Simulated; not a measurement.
# Settings and their price: random alloy of the zinc-blende InAs-InSb line, x = 0.625 (64 atoms)

The cell holds 64 atoms: 32 In, 12 As and 20 Sb. Its edges and angles: a = 12.930 Å, b = 12.930 Å, c = 12.930 Å, α = 90.0°, β = 90.0°, γ = 90.0°. It derives from InAs and InSb. Zinc-blende InAs-InSb: 64 atoms, 20 of 32 As sites given to Sb at random, cell and internal coordinates interpolated linearly between the end members (Vegard's rule); not relaxed, displaced by a Gaussian of 0.02 Å. Lattice constants are starting values near those of PBE.

Geometry: as built.

Reference run: Kohn-Sham DFT, PBE, PAW (set soft_2), plane waves, cutoff 420 eV, Γ point, fermi-dirac smearing of 0.025 eV.

- r.m.s. force component: 0.3859 eV/Å
- pressure: 1.103 GPa
- SCF cycles: 11
- time: 5.7 min on 4 threads of Arm Neoverse N1, shared host

**Question.** The same geometry is run again with each of these changes. How far do the results move, and how long does each run take?
- support functions low
- cutoff 500 eV
- k-mesh 2×2×2
- functional BLYP
- functional LDA
- cutoff 600 eV
- total_charge = -1

Differences are against the plane-wave reference (Kohn-Sham DFT, PBE, PAW (set soft_2), plane waves), whose r.m.s. force component is 0.386 eV/Å. Energies are set beside the reference only for runs with its functional, potentials and electron count. The program adds a Pulay correction for the finite basis to its stress, so pressure follows the cutoff otherwise than in a code without one. Times are for 4 threads of Arm Neoverse N1, shared host. The reference's time includes Bader charges, ELF and grids, which some other runs skip.

| run | Δ force, r.m.s. (meV/Å) | share of r.m.s. force (%) | Δ energy (meV/atom) | Δ pressure (GPa) | cycles | time | host memory (GiB) |
| --- | --- | --- | --- | --- | --- | --- | --- |
| reference | - | - | - | - | 11 | 5.7 min | 3.3 |
| support functions low | 0.288 | 0.0745 | -1.60 | 0.0023 | 12 | 5.1 min | 3.9 |
| cutoff 500 eV | 0.1 | 0.0259 | -1.19 | -0.0047 | 11 | 1.9 min | 4.1 |
| k-mesh 2×2×2 | 24.5 | 6.34 | -64.9 | -0.652 | 8 | 18 min | 7.1 |
| functional BLYP | 7.57 | 1.96 | - | 2.45 | 11 | 93 s | 3.3 |
| functional LDA | 33.9 | 8.78 | - | -3.54 | 11 | 95 s | 3.1 |
| cutoff 600 eV | 0.106 | 0.0274 | -1.34 | -0.0052 | 11 | 2.5 min | 5.2 |
| total_charge = -1 | 5.54 | 1.44 | - | - | 9 | 85 s | 3.3 |

Among the changes of functional, dispersion, potentials or spin set against this reference, functional LDA moves the forces most, by 34 meV/Å r.m.s. (8.8 %). Among numerical settings the force difference runs from 0.1 meV/Å (cutoff 500 eV) to 24 meV/Å (k-mesh 2×2×2). The tighter setting k-mesh 2×2×2 moves forces by 6.3 %, so the reference isn't converged in that respect. Differences between support functions and plane waves include what basis error the plane-wave run still has. 

[Hosts, paths, dates, database ids (printed as entryN), source tags and the programs' standing remarks are cut or masked in the printed files.]
